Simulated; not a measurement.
## GaAs monolayer: modes against uniaxial strain along the armchair direction, normal to a, with the width clamped

Aim: how do the optical modes of GaAs monolayer shift and split under this strain?

Program: an electronic-structure code. Level of theory: DFT PBEsol, scalar-relativistic, plane waves, PAW; PAW set soft_1. Results are calculated unless marked as measured.

**1. The starting structure**

The cell holds 2 atoms: 1 Ga and 1 As. Cell: a = 4.050 Å, b = 4.050 Å, c = 24.900 Å, α = 90.0°, β = 90.0°, γ = 120.0°. Vacuum lies along c. The height across the vacuum is the one that the program set for its solve, not the one typed.

Coordinates:

```cif
data_structure
_symmetry_space_group_name_H-M 'P 1'
_symmetry_Int_Tables_number 1
_cell_length_a 4.0500
_cell_length_b 4.0500
_cell_length_c 24.9000
_cell_angle_alpha 90.000
_cell_angle_beta 90.000
_cell_angle_gamma 120.000
_cell_volume 353.70
loop_
_atom_site_label
_atom_site_type_symbol
_atom_site_fract_x
_atom_site_fract_y
_atom_site_fract_z
_atom_site_occupancy
Ga1 Ga 0.33333 0.66667 0.41265 1
As2 As 0.66667 0.33333 0.39056 1
```

**2. Bringing the structure to rest**

The cell and atoms are relaxed, since residual forces and stress would shift the frequencies. The program lengthens the typed cell of 20.0 Å along the normal to 24.9 Å, as its cut-off of the electrostatics needs, and moves no atom.

input.yaml reads:

```yaml
crystal:
  lattice:
    - [4.05, 0.0, 0.0]
    - [-2.025, 3.5074, 0.0]
    - [0.0, 0.0, 20.0]
  atoms:
    - { symbol: Ga, position: [0.333333, 0.666667, 0.51375] }
    - { symbol: As, position: [0.666667, 0.333333, 0.48625] }
  periodic: [true, true, false]
kpoints:
  mp_grid: { grid: [9, 9, 1] }
hamiltonian:
  xc: pbesol
  pseudopotentials: { kind: paw, paw: { folder: soft_1 }, xc_functional: pbe }
scf:
  occupations: { method: gaussian, width: 0.02 }
output:
  forces: true
  stress: true
  eigenvalues: true
  write_density: true
  write_potential: true
  elf: true
  volumetric_format: npy
relax:
  adjacent_minimum: "off"
  f_tol: 0.005
  max_steps: 80
  cell: { stress_2d_tol: 0.02 }
```

Started as:

```console
$ dft run input.yaml --threads 4 --pin off --max-ram 16384MiB --backend cpu --events-out ev --progress --plain --runs-dir out
```

Numbers of over 12 decimals in the logs are rounded to 6 here.

The program printed:

```text
Warning: crystal.periodic: the lattice vector that does not repeat stood 0.000° off the slab's normal, 20.000 Å along it as the deck builds it. The run solves the slab on a vector along the normal, 24.900 Å long, with every atom where it was (on the deck's vector they left 19.45 Å outside them, and the widest stretch free of ions among them is 0.55 Å). A fractional position that the run reports is one of the run's ce [...]
Warning: the atoms were moved onto the symmetric positions of the space group found under crystal.symmetry.tolerance 1.0e-5 (fractional; no operation is sought that the atoms, as they stand in a round, miss by more than twice it, and no atom is moved by as much as it), and the run uses the moved positions. Before a round's move an operation carried an atom to 4.05e-6 Å from where it should land, the largest such dist [...]
crystal.periodic: the lattice vector that does not repeat stood 0.000° off the slab's normal, 20.000 Å along it as the deck builds it. The run solves the slab on a vector along the normal, 24.900 Å long, with every atom where it was (on the deck's vector they left 19.45 Å outside them, and the widest stretch free of ions among them is 0.55 Å). A fractional position that the run reports is one of the run's cell, which [...]
Engine: dft, aarch64-unknown-linux-gnu
Pseudopotentials: kind: paw
Pseudopotential: Ga, paw, valence charge 13, recommended cutoff 420 eV (normal), soft_1/Ga.paw
Pseudopotential: As, paw, valence charge 15, recommended cutoff 420 eV (normal), soft_1/As.paw
Functional definition: PBEsol
  exchange = pbesol_x
  correlation = pbesol_c
Crystal: 2 atoms, lattice volume = 353.704 Å³
Basis set: ecut = 420 eV, 6875 PW (Γ), exchange–correlation on 60×60×360 points (8 copies of the dense FFT grid, shifted against one another)
Bands: 18, of which v1, the nominal top of the filled ones, is band 14 counted from 1 (13 counted from 0)
Symmetry: 6 space group operations
Space group: P3m1 (ITA 156), of the structure as read, at distance tolerance 7.1e-5 Å
k-points: 12 of 81 (time reversal used)
Non-local potential: Ga, projectors of the file, l = 0: 2, l = 1: 2, l = 2: 3, l = 3: 1
Non-local potential: As, projectors of the file, l = 0: 2, l = 1: 2, l = 2: 3, l = 3: 1
PAW form: soft (Blöchl's): semilocal exchange-correlation on the pseudo side does not see the compensation charge
PAW frozen core: Ga, regenerated for the run's functional, and the local potential with it (the file was generated under x = pbe(κ = 0.804, μ = 0.219515), c = pbe(β = 0.066725))
PAW frozen core: As, regenerated for the run's functional, and the local potential with it (the file was generated under x = pbe(κ = 0.804, μ = 0.219515), c = pbe(β = 0.066725))
PAW one-centre angular grid: Ga, 590 points (default); XC on 64 Gauss nodes
PAW one-centre angular grid: As, 590 points (default); XC on 64 Gauss nodes
Initial density: superposition of atomic densities (neutral atoms: chi_scale 0, normalization atom)
Initial wavefunctions: pseudopotential atomic-orbital guess
Functional: x = pbesol(κ = 0.804, μ = 0.123457), c = pbesol(β = 0.046)
SCF iter   1: F=—  HF=-8556.179089 eV  |F-HF|=—  |Δ(HF+E_count)|=         —  Δρ=1.39e-2  dr2=1.16e0  ethr=3.10e-3  ⟨swp⟩=8.8  Hψ=1447  notcnv=0
preconditioner: auto → none  [insulator: Δε(μ)=1.099 eV  Ē_g=14.253 eV  σ=0.020 eV  W_gap=1.00  n_scr=14 (ndim 8)  ℏωp=8.4 eV  f_vac=0.793  D(μ)=0.00/eV (n_scr^D=0)  ε∞_Penn≈1.3]
SCF iter   2: F=—  HF=-8556.035654 eV  |F-HF|=—  |Δ(HF+E_count)|=   1.43e-1  Δρ=8.16e-3  dr2=8.26e-1  ethr=3.10e-3  ⟨swp⟩=4.8  Hψ=562  notcnv=0
SCF iter   3: F=—  HF=-8555.915150 eV  |F-HF|=—  |Δ(HF+E_count)|=   1.21e-1  Δρ=4.94e-3  dr2=1.96e-1  ethr=2.95e-3  ⟨swp⟩=3.4  Hψ=637  notcnv=0
SCF iter   4: F=—  HF=-8555.883670 eV  |F-HF|=—  |Δ(HF+E_count)|=   3.15e-2  Δρ=2.08e-3  dr2=1.85e-2  ethr=7.00e-4  ⟨swp⟩=3.9  Hψ=433  notcnv=0
SCF iter   5: F=—  HF=-8555.880222 eV  |F-HF|=—  |Δ(HF+E_count)|=   3.45e-3  Δρ=6.07e-4  dr2=6.33e-4  ethr=6.62e-5  ⟨swp⟩=3.7  Hψ=450  notcnv=0
SCF iter   6: F=—  HF=-8555.880385 eV  |F-HF|=—  |Δ(HF+E_count)|=   1.62e-4  Δρ=1.25e-4  dr2=2.21e-5  ethr=2.26e-6  ⟨swp⟩=2.5  Hψ=427  notcnv=0
SCF iter   7: F=—  HF=-8555.880396 eV  |F-HF|=—  |Δ(HF+E_count)|=   1.13e-5  Δρ=4.63e-5  dr2=3.74e-6  ethr=7.89e-8  ⟨swp⟩=2.9  Hψ=431  notcnv=0
iter 8 did not close the SCF: its close was put off until two iterations running show no level that it waits for move by more than its bar (scf_convergence_deferred on its scf_iter line)
SCF iter   8: F=-8555.880396 eV  HF=-8555.880396 eV  |F-HF|=5.59e-8  |Δ(HF+E_count)|=   2.13e-7  Δρ=4.45e-6  dr2=5.87e-8  ethr=3.57e-10  ⟨swp⟩=15.8  Hψ=2317  notcnv=0
SCF iter   9: F=-8555.880396 eV  HF=-8555.880396 eV  |F-HF|=1.88e-9  |Δ(HF+E_count)|=   1.18e-8  Δρ=8.39e-7  dr2=4.12e-9  ethr=2.10e-10  ⟨swp⟩=8.2  Hψ=1592  notcnv=0
SCF 1 converged in 9 iterations: F = -8555.880396 eV  dr2 = 4.12e-9
  greatest PAW one-centre occupation: 0.999 electrons in one spin orbital (limit 2), on the As atom at site 1 (counted from 0), in its partial waves of l = 2
relax step   1: F+E_penalty+E_count = -8555.88039637 eV  Δ(F+E_penalty+E_count) = +0.000e0 eV  max|allowed force component| = 5.484e-2 eV/Å  Δτ_max = 0.0000 Å  P = -1.069 N/m  Ω = 353.704 Å³  fix = [c, alpha, beta]  reactions: c -0.000 N/m  (9 SCF iters, dr2 threshold 1.00e-7 eV, accepted)
Crystal: 2 atoms, lattice volume = 347.619 Å³
Basis set: ecut = 420 eV, 6839 PW (Γ), exchange–correlation on 60×60×360 points (8 copies of the dense FFT grid, shifted against one another)
Initial density: handed on by an earlier stage of this run
Initial wavefunctions: those handed on with the density
iter 1 solved again at ethr=4.90e-6 eV; its pass at ethr=3.10e-3 eV (dr2=1.37e-3 eV) is discarded
SCF iter   1: F=—  HF=-8555.892193 eV  |F-HF|=—  |Δ(HF+E_count)|=         —  Δρ=4.58e-4  dr2=1.40e-3  ethr=4.90e-6  ⟨swp⟩=2.2  Hψ=1533  notcnv=0
preconditioner: auto → none  [insulator: Δε(μ)=1.150 eV  Ē_g=14.506 eV  σ=0.020 eV  W_gap=1.00  n_scr=14 (ndim 8)  ℏωp=8.4 eV  f_vac=0.807  D(μ)=0.00/eV (n_scr^D=0)  ε∞_Penn≈1.3]
SCF iter   2: F=—  HF=-8555.891842 eV  |F-HF|=—  |Δ(HF+E_count)|=   3.50e-4  Δρ=2.29e-4  dr2=6.32e-4  ethr=4.90e-6  ⟨swp⟩=3.0  Hψ=337  notcnv=0
SCF iter   3: F=—  HF=-8555.891793 eV  |F-HF|=—  |Δ(HF+E_count)|=   4.94e-5  Δρ=1.51e-4  dr2=4.31e-4  ethr=2.26e-6  ⟨swp⟩=3.2  Hψ=396  notcnv=0
SCF iter   4: F=—  HF=-8555.891716 eV  |F-HF|=—  |Δ(HF+E_count)|=   7.71e-5  Δρ=4.77e-5  dr2=6.81e-6  ethr=1.54e-6  ⟨swp⟩=2.0  Hψ=251  notcnv=0
SCF iter   5: F=—  HF=-8555.891722 eV  |F-HF|=—  |Δ(HF+E_count)|=   5.75e-6  Δρ=1.55e-5  dr2=4.98e-7  ethr=2.43e-8  ⟨swp⟩=2.8  Hψ=340  notcnv=0
SCF iter   6: F=-8555.891722 eV  HF=-8555.891722 eV  |F-HF|=1.00e-8  |Δ(HF+E_count)|=   3.96e-8  Δρ=4.35e-6  dr2=4.56e-8  ethr=7.14e-10  ⟨swp⟩=15.8  Hψ=1997  notcnv=0
SCF 2 converged in 6 iterations: F = -8555.891722 eV  dr2 = 4.56e-8
relax step   2: F+E_penalty+E_count = -8555.89172156 eV  Δ(F+E_penalty+E_count) = -1.133e-2 eV  max|allowed force component| = 4.901e-2 eV/Å  Δτ_max = 0.0073 Å  P = -0.488 N/m  Ω = 347.619 Å³  energy of the carried Pulay correction = +1.316e-4 eV  fix = [c, alpha, beta]  reactions: c -0.000 N/m  (6 SCF iters, dr2 threshold 2.00e-7 eV, accepted)
Crystal: 2 atoms, lattice volume = 343.138 Å³
Basis set: ecut = 420 eV, 6755 PW (Γ), exchange–correlation on 60×60×360 points (8 copies of the dense FFT grid, shifted against one another)
iter 1 solved again at ethr=2.25e-6 eV; its pass at ethr=3.10e-3 eV (dr2=6.30e-4 eV) is discarded
SCF iter   1: F=—  HF=-8555.894668 eV  |F-HF|=—  |Δ(HF+E_count)|=         —  Δρ=3.44e-4  dr2=6.54e-4  ethr=2.25e-6  ⟨swp⟩=3.2  Hψ=1505  notcnv=0
preconditioner: auto → none  [insulator: Δε(μ)=1.270 eV  Ē_g=14.551 eV  σ=0.020 eV  W_gap=1.00  n_scr=14 (ndim 8)  ℏωp=8.5 eV  f_vac=0.808  D(μ)=0.00/eV (n_scr^D=0)  ε∞_Penn≈1.3]
SCF iter   2: F=—  HF=-8555.894542 eV  |F-HF|=—  |Δ(HF+E_count)|=   1.26e-4  Δρ=1.55e-4  dr2=2.90e-4  ethr=2.25e-6  ⟨swp⟩=3.2  Hψ=399  notcnv=0
SCF iter   3: F=—  HF=-8555.894523 eV  |F-HF|=—  |Δ(HF+E_count)|=   1.92e-5  Δρ=1.05e-4  dr2=1.72e-4  ethr=1.04e-6  ⟨swp⟩=3.2  Hψ=369  notcnv=0
SCF iter   4: F=—  HF=-8555.894502 eV  |F-HF|=—  |Δ(HF+E_count)|=   2.09e-5  Δρ=4.43e-5  dr2=1.20e-5  ethr=6.15e-7  ⟨swp⟩=2.0  Hψ=245  notcnv=0
SCF iter   5: F=—  HF=-8555.894502 eV  |F-HF|=—  |Δ(HF+E_count)|=   2.34e-7  Δρ=1.33e-5  dr2=5.49e-7  ethr=4.28e-8  ⟨swp⟩=2.4  Hψ=357  notcnv=0
SCF iter   6: F=-8555.894502 eV  HF=-8555.894502 eV  |F-HF|=1.71e-8  |Δ(HF+E_count)|=   2.13e-7  Δρ=2.95e-6  dr2=1.77e-8  ethr=7.14e-10  ⟨swp⟩=14.9  Hψ=1956  notcnv=0
SCF 3 converged in 6 iterations: F = -8555.894502 eV  dr2 = 1.77e-8
relax step   3: F+E_penalty+E_count = -8555.89450182 eV  Δ(F+E_penalty+E_count) = -2.780e-3 eV  max|allowed force component| = 1.149e-2 eV/Å  Δτ_max = 0.0043 Å  P = +0.049 N/m  Ω = 343.138 Å³  energy of the carried Pulay correction = +2.300e-4 eV  fix = [c, alpha, beta]  reactions: c +0.000 N/m  (6 SCF iters, dr2 threshold 2.00e-7 eV, accepted)
[...]
relax step   4: F+E_penalty+E_count = -8555.89453290 eV  Δ(F+E_penalty+E_count) = -3.108e-5 eV  max|allowed force component| = 1.124e-4 eV/Å  Δτ_max = 0.0017 Å  P = -0.002 N/m  Ω = 343.470 Å³  energy of the carried Pulay correction = +2.227e-4 eV  fix = [c, alpha, beta]  reactions: c -0.000 N/m  (6 SCF iters, dr2 threshold 8.25e-9 eV, accepted)
Basis set: ecut = 420 eV, 6779 PW (Γ), exchange–correlation on 54×54×360 points (8 copies of the dense FFT grid, shifted against one another)
Initial wavefunctions: pseudopotential atomic-orbital guess (no wavefunctions were taken with the density)
iter 1 solved again at ethr=2.86e-7 eV; its pass at ethr=3.10e-3 eV (dr2=8.00e-5 eV) is discarded
SCF iter   1: F=—  HF=-8555.894304 eV  |F-HF|=—  |Δ(HF+E_count)|=         —  Δρ=1.25e-5  dr2=1.67e-7  ethr=2.86e-7  ⟨swp⟩=5.1  Hψ=2151  notcnv=0
preconditioner: auto → none  [insulator: Δε(μ)=1.274 eV  Ē_g=14.536 eV  σ=0.020 eV  W_gap=1.00  n_scr=14 (ndim 8)  ℏωp=8.5 eV  f_vac=0.808  D(μ)=0.00/eV (n_scr^D=0)  ε∞_Penn≈1.3]
SCF iter   2: F=—  HF=-8555.894307 eV  |F-HF|=—  |Δ(HF+E_count)|=   3.54e-6  Δρ=1.01e-5  dr2=1.42e-7  ethr=5.95e-10  ⟨swp⟩=3.3  Hψ=533  notcnv=0
SCF iter   3: F=—  HF=-8555.894307 eV  |F-HF|=—  |Δ(HF+E_count)|=   3.44e-8  Δρ=1.90e-6  dr2=4.65e-8  ethr=5.08e-10  ⟨swp⟩=2.0  Hψ=324  notcnv=0
SCF iter   4: F=—  HF=-8555.894307 eV  |F-HF|=—  |Δ(HF+E_count)|=   1.32e-8  Δρ=1.19e-6  dr2=3.98e-8  ethr=1.66e-10  ⟨swp⟩=3.6  Hψ=443  notcnv=0
SCF iter   5: F=—  HF=-8555.894307 eV  |F-HF|=—  |Δ(HF+E_count)|=   7.33e-9  Δρ=2.87e-7  dr2=1.86e-10  ethr=1.42e-10  ⟨swp⟩=2.0  Hψ=250  notcnv=0
SCF iter   6: F=—  HF=-8555.894307 eV  |F-HF|=—  |Δ(HF+E_count)|=  2.18e-11  Δρ=1.26e-7  dr2=3.02e-11  ethr=1.00e-12  ⟨swp⟩=3.2  Hψ=441  notcnv=0
SCF iter   7: F=-8555.894307 eV  HF=-8555.894307 eV  |F-HF|=2.00e-11  |Δ(HF+E_count)|=  3.64e-12  Δρ=3.01e-8  dr2=1.38e-12  ethr=1.00e-12  ⟨swp⟩=8.2  Hψ=1336  notcnv=0
SCF 5 converged in 7 iterations: F = -8555.894307 eV  dr2 = 1.38e-12
relax step   5: F+E_penalty+E_count = -8555.89430742 eV  Δ(F+E_penalty+E_count) = +2.255e-4 eV  max|allowed force component| = 8.145e-5 eV/Å  Δτ_max = 0.0000 Å  P = -0.002 N/m  Ω = 343.470 Å³  fix = [c, alpha, beta]  reactions: c -0.000 N/m  stress off target by 2.16e-3 N/m on what of the cell is left free  SCF on the basis re-selected at this cell (its energy is not comparable with the rows above)  (7 SCF iters)
basis re-selected at this cell: Δ(F+E_penalty+E_count) = +2.255e-4 eV, ΔP = -0.000 N/m vs the last step (what re-selecting the basis moved, of the pressure what is left beyond the Pulay correction that the steps carried, after the strain that the cell walked since its last selection, with what the two solves' SCF thresholds leave and, on support functions, any second-order correction that the steps lacked; it is no measure of the basis error at this ecutwfc). The dense FFT grid was sized anew with the basis: this SCF ran on 27×27×180 points, the steps before it on 30×30×180, so part of this shift can come from that change (see relax.cell in the input reference). [rest of the remark cut]
SCF converged after 7 iterations
Free energy (F): -8555.894307 eV
Harris-Foulkes:  -8555.894307 eV  (|F-HF|=2.00e-11)
Internal energy: -8555.894307 eV  (E = F + TS)
E sigma→0 (E₀):  -8555.894307 eV
Fermi energy:    -4.620002 eV
--- Per-component energies (eV) ---
  E_band       = -671.525743
  E_kinetic    = 208.234153
  E_local      = -32246.554079  (includes V_loc(G=0)·N_el)
  E_nonlocal   = -485.563762
  E_hartree    = 16248.336095
  E_xc         = -131.820127
  E_vxc        = -128.302543  (∫ρ·V_xc dr)
  E_paw        = -3920.814995  (= ΣΔE_a)
  E_vpaw       = -516.011470  (= ΣTr[D̂ρ^β])
  E_aug_tail   = -0.000207  (compensation charges beyond the density's cutoff)
  E_ewald      = 11770.459207
  E_core_change = 1.829409  (= ΣΔE_core)
  E_smearing   = -0.000000  (= −TS)
  E_closure    = -0.000000  (closes the sum)
  Σ components = -8555.894307   (vs F -8555.894307, Δ=0.00e0)
--- Forces (eV/Å), atoms counted from 1 ---
  atom   1  Ga     0.00000000     0.00000000    -0.00008165
  atom   2  As     0.00000000     0.00000000     0.00008125
  max |Σ_I F_I| component: 3.99e-7 eV/Å
--- 2D stress c σ (N/m, compression-positive) ---
       -0.002157      -0.000000      -0.000000
       -0.000000      -0.002157      -0.000000
       -0.000000      -0.000000      -0.000000
  P = ½ c Tr σ = -0.0022 N/m
--- Band table (eV; the first three rows and the last of 12) ---
  k-point 0: bands = [... 10 lower, -16.5351, -7.7705, -5.3705, -5.3705, -3.9832, -1.7370 (-1.7370°), -0.1935, -0.1918]
  k-point 1: bands = [... 10 lower, -16.4156, -7.8348, -6.4670, -5.6134, -2.9747, -1.6007 (-1.6008°), -0.3539, -0.0361]
  k-point 2: bands = [... 10 lower, -16.0713, -8.8160, -6.8369, -6.1141, -2.5788, -1.6032 (-1.6032°), 0.0732, 0.4185]
  k-point 11: bands = [... 10 lower, -14.7505, -11.3049, -8.5712, -5.2570, -3.4102, 0.2052, 1.4112, 2.1066]
  ° read free of the cell's end (the report's vacuum.weakly_bound_levels)
--- Relaxed structure (4 steps of the walk, 4 accepted, 1 SCFs on fresh bases) ---
  F+E_penalty+E_count = -8555.89430742 eV   max|allowed force component| = 8.145e-5 eV/Å   (the final SCF, on the basis selected at the relaxed cell)
  cell:  # Å, volume = 343.4698 Å³
    - [3.990977, 0.0, 0]
    - [-1.995489, 3.456288, 0]
    - [0, 0, 24.900000]
  atoms:
    - { symbol: Ga, position: [0.333333, 0.666667, 0.412835] }
    - { symbol: As, position: [0.666667, 0.333333, 0.390378] }
```

It took 13 s on 4 threads of Arm Neoverse V1, shared host; peak memory 0.64 GiB.

The steps of the relaxation:

```csv
step,energy less that of the first step (eV),largest force component (eV/Å),volume (Å³)
1,0.0000,0.0548,353.70
2,-0.0113,0.0490,347.62
3,-0.0141,0.0115,343.14
4,-0.0141,0.0001,343.47
5*,-0.0139,0.0001,343.47
```

Relaxation steps marked * repeat the geometry before them on a plane-wave basis chosen anew for their cell, so energy and pressure can jump there.

The run keeps the 6 symmetry operations that it works with, so distortions that break them were not tested.

```csv
cell as run,before,after,change
a (Å),4.050,3.991,-1.5 %
b (Å),4.050,3.991,-1.5 %
```

Final coordinates:

```
Ga As
1.0
     3.99098    0.00000    0.00000
    -1.99549    3.45629    0.00000
     0.00000    0.00000   24.90000
Ga As
1 1
Direct
  0.33333 0.66667 0.41284
  0.66667 0.33333 0.39038
```

This step gave:

```yaml
gap_on_the_k_mesh: 1.274 eV
area_per_atom: 6.897 Å²
```

Valence density in the ac plane at fractional y = 0.333, with atoms of As within 0.2 Å of it. It is the smooth field of the valence electrons, not physical close to the nuclei.

Ten steps, logarithmic in the rise over the least value, from '_' (0 e/Å³) to '@' (22 e/Å³), each cell a mean:
```
____________________________
____________________________
____________________________
____________________________
____________________________
____________________________
____________________________
____________________________
____________________________
____________________________
____________________________
____________________________
____________________________
................::::::::....
..........::::++%%@@@@**--::
____________..::::----::....
____________________________
____________________________
____________________________
____________________________
____________________________
____________________________
____________________________
____________________________
```
Columns run along a (4.0 Å), rows up along c (24.9 Å). Atoms in or near the plane, at fractional coordinates: As at (0.67, 0.39).

ELF in the ac plane at fractional y = 0.333, with atoms of As within 0.2 Å of it. It is the smooth field of the valence electrons, not physical close to the nuclei.

Values, 24 rows by 14 columns, each cell a mean:
```
0.00 0.00 0.00 0.00 0.00 0.00 0.00 0.00 0.00 0.00 0.00 0.00 0.00 0.00
0.00 0.00 0.00 0.00 0.00 0.00 0.00 0.00 0.00 0.00 0.00 0.00 0.00 0.00
0.00 0.00 0.00 0.00 0.00 0.00 0.00 0.00 0.00 0.00 0.00 0.00 0.00 0.00
0.00 0.00 0.00 0.00 0.00 0.00 0.00 0.00 0.00 0.00 0.00 0.00 0.00 0.00
0.00 0.00 0.00 0.00 0.00 0.00 0.00 0.00 0.00 0.00 0.00 0.00 0.00 0.00
0.00 0.00 0.00 0.00 0.00 0.00 0.00 0.00 0.00 0.00 0.00 0.00 0.00 0.00
0.00 0.00 0.00 0.00 0.00 0.00 0.00 0.00 0.00 0.00 0.00 0.00 0.00 0.00
0.00 0.00 0.00 0.00 0.00 0.00 0.00 0.00 0.00 0.00 0.00 0.00 0.00 0.00
0.00 0.00 0.00 0.00 0.00 0.00 0.00 0.00 0.00 0.00 0.00 0.00 0.00 0.00
0.00 0.00 0.00 0.00 0.00 0.00 0.00 0.00 0.00 0.00 0.00 0.00 0.00 0.00
0.00 0.00 0.00 0.00 0.00 0.00 0.00 0.00 0.00 0.00 0.00 0.00 0.00 0.00
0.02 0.02 0.02 0.02 0.02 0.03 0.04 0.05 0.07 0.07 0.07 0.06 0.04 0.03
0.20 0.18 0.16 0.17 0.19 0.23 0.27 0.32 0.34 0.36 0.35 0.33 0.29 0.25
0.46 0.36 0.32 0.34 0.42 0.55 0.61 0.61 0.59 0.56 0.57 0.60 0.62 0.58
0.53 0.35 0.26 0.30 0.46 0.64 0.67 0.52 0.27 0.15 0.20 0.43 0.64 0.67
0.37 0.17 0.09 0.12 0.29 0.55 0.70 0.76 0.76 0.75 0.76 0.77 0.73 0.63
0.08 0.03 0.01 0.02 0.06 0.18 0.33 0.48 0.55 0.59 0.57 0.51 0.39 0.24
0.00 0.00 0.00 0.00 0.00 0.01 0.03 0.06 0.08 0.10 0.09 0.07 0.04 0.02
0.00 0.00 0.00 0.00 0.00 0.00 0.00 0.00 0.00 0.00 0.00 0.00 0.00 0.00
0.00 0.00 0.00 0.00 0.00 0.00 0.00 0.00 0.00 0.00 0.00 0.00 0.00 0.00
0.00 0.00 0.00 0.00 0.00 0.00 0.00 0.00 0.00 0.00 0.00 0.00 0.00 0.00
0.00 0.00 0.00 0.00 0.00 0.00 0.00 0.00 0.00 0.00 0.00 0.00 0.00 0.00
0.00 0.00 0.00 0.00 0.00 0.00 0.00 0.00 0.00 0.00 0.00 0.00 0.00 0.00
0.00 0.00 0.00 0.00 0.00 0.00 0.00 0.00 0.00 0.00 0.00 0.00 0.00 0.00
```
Columns run along a (4.0 Å), rows up along c (24.9 Å). Atoms in or near the plane, at fractional coordinates: As at (0.67, 0.39).

Electrostatic potential energy in the ac plane at fractional y = 0.333, with atoms of As within 0.2 Å of it. With pseudopotentials it is smooth inside the atoms' cores, unlike the true potential.

Ten even steps from '0' (-8.8 eV) to '9' (0.4 eV), each cell a mean:
```
99999999999999
99999999999999
99999999999999
99999999999999
99999999999999
99999999999999
99999999999999
99999999999999
99999999999999
99999999999999
99999999999999
99999999999999
88888899999998
54445553322345
44344200597100
88888753222346
99999999999999
99999999999999
99999999999999
99999999999999
99999999999999
99999999999999
99999999999999
99999999999999
```
Columns run along a (4.0 Å; values clipped at the 3rd and 97th percentile), rows up along c (24.9 Å). Atoms in or near the plane, at fractional coordinates: As at (0.67, 0.39).

[end of part 1 of 3]

[Logs are printed without paths, hosts, clocks, repeated set-up lines and the standing remarks that a program may print on its own settings, such as how far it seeks lower states.]

[Hosts, paths, dates, database ids (printed as entryN), source tags and the programs' standing remarks are cut or masked in the printed files.]
